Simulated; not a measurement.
## CdO (model cell, started as layered BN type): vibrational entropy S against temperature, fitted and tested on a withheld row

System: CdO (model cell, started as layered BN type), 2 Cd and 2 O in the cell, space group P6_3/mmc. Cell as run: a = 3.800, b = 3.800, c = 4.673 Å, angles 90.0, 90.0, 120.0°, 4 atoms. From the study “CdO (model cell, started as layered BN type): from the cell to its phonons”.

Method: DFT LDA, scalar-relativistic, plane waves, PAW; PAW set soft_1. Settings shared by all rows: cutoff 420 eV, 12×12×12 k-mesh, 2×2×2 q-mesh, Methfessel-Paxton occupations, smearing width 0.2 eV, PAW set soft 1. The program's warnings: phonon interpolation lacks quadrupole term. The q mesh stands for a supercell only 7.6 Å across, so branches between the solved wavevectors are rough. The starting cell was built on a prototype and not taken from a measurement, so the phase need not exist. These are harmonic frequencies at zero temperature: anharmonic shifts, linewidths and thermal expansion are left out.

Harmonic thermodynamic functions per atom, from the density of states. Interpolated from a 2×2×2 q mesh, rough between the solved points.

Results; the value marked ? is withheld:

| temperature (K) | vibrational entropy S (J/mol-atom/K) |
| --- | --- |
| 0 | 0.00 |
| 50 | 3.32 |
| 100 | 9.33 |
| 200 | 19.92 |
| 300 | 28.15 |
| 400 | ? |
| 500 | 39.79 |
| 600 | 44.13 |
| 700 | 47.85 |
| 800 | 51.10 |
| 900 | 53.98 |
| 1000 | 56.57 |

What vibrational entropy S should the row at temperature = 400 K hold? Fit a suitable law to the other rows.

**Law.** At high temperature the harmonic entropy is S = 3R [ln(T/θ₀) + 1] + b/T², with kθ₀ the geometric mean of ħω, so S − 3R ln T is a straight line in 1/T² (3R = 24.943 J/(mol K), T in K). Only rows from 300 K up are used. In symbols, S − 3R ln T = c0 + c1 (10⁴/T²), with vibrational entropy S in J/mol-atom/K.

**Fit.** Least squares on 7 rows: the means are 0.0338953 for 10⁴/T² and -115.342 for S − 3R ln T; the sums about the means are Sxx = 0.00758787 and Sxy = 0.120716. So c1 = Sxy/Sxx = 15.9091 and c0 = -115.342 − c1 × 0.0338953 = -115.882.

| temperature (K) | 10⁴/T² | S − 3R ln T | computed | fit | computed − fit |
| --- | --- | --- | --- | --- | --- |
| 300 | 0.11111 | -114.1217 | 28.15 | 28.157 | -0.007 |
| 500 | 0.04 | -115.2235 | 39.79 | 39.768 | 0.022 |
| 600 | 0.027778 | -115.4312 | 44.13 | 44.121 | 0.009 |
| 700 | 0.020408 | -115.5562 | 47.85 | 47.849 | 0.001 |
| 800 | 0.015625 | -115.6369 | 51.10 | 51.104 | -0.004 |
| 900 | 0.012346 | -115.6949 | 53.98 | 53.989 | -0.009 |
| 1000 | 0.01 | -115.7329 | 56.57 | 56.580 | -0.010 |

The intercept is 3R (1 − ln θ₀), so θ₀ = exp(1 − c0/3R) = 283 K, or 197 cm⁻¹.

**Prediction.** At temperature = 400 K, 10⁴/T² = 0.0625, the fit gives S − 3R ln T = -114.8877, so the law predicts 34.560 J/mol-atom/K. The computed value is 34.58 J/mol-atom/K, 0.020 above the prediction (0.1 % of it). The row lies between fitted rows, so this is an interpolation.

The run (DFPT phonons, LDA, CdO, 4 atoms, k-mesh 12×12×12, cutoff 420 eV, q-mesh 2×2×2) took 7.6 min on 4 threads of Arm Neoverse V1, shared host.

[Hosts, paths, dates, database ids (printed as entryN), source tags and the programs' standing remarks are cut or masked in the printed files.]
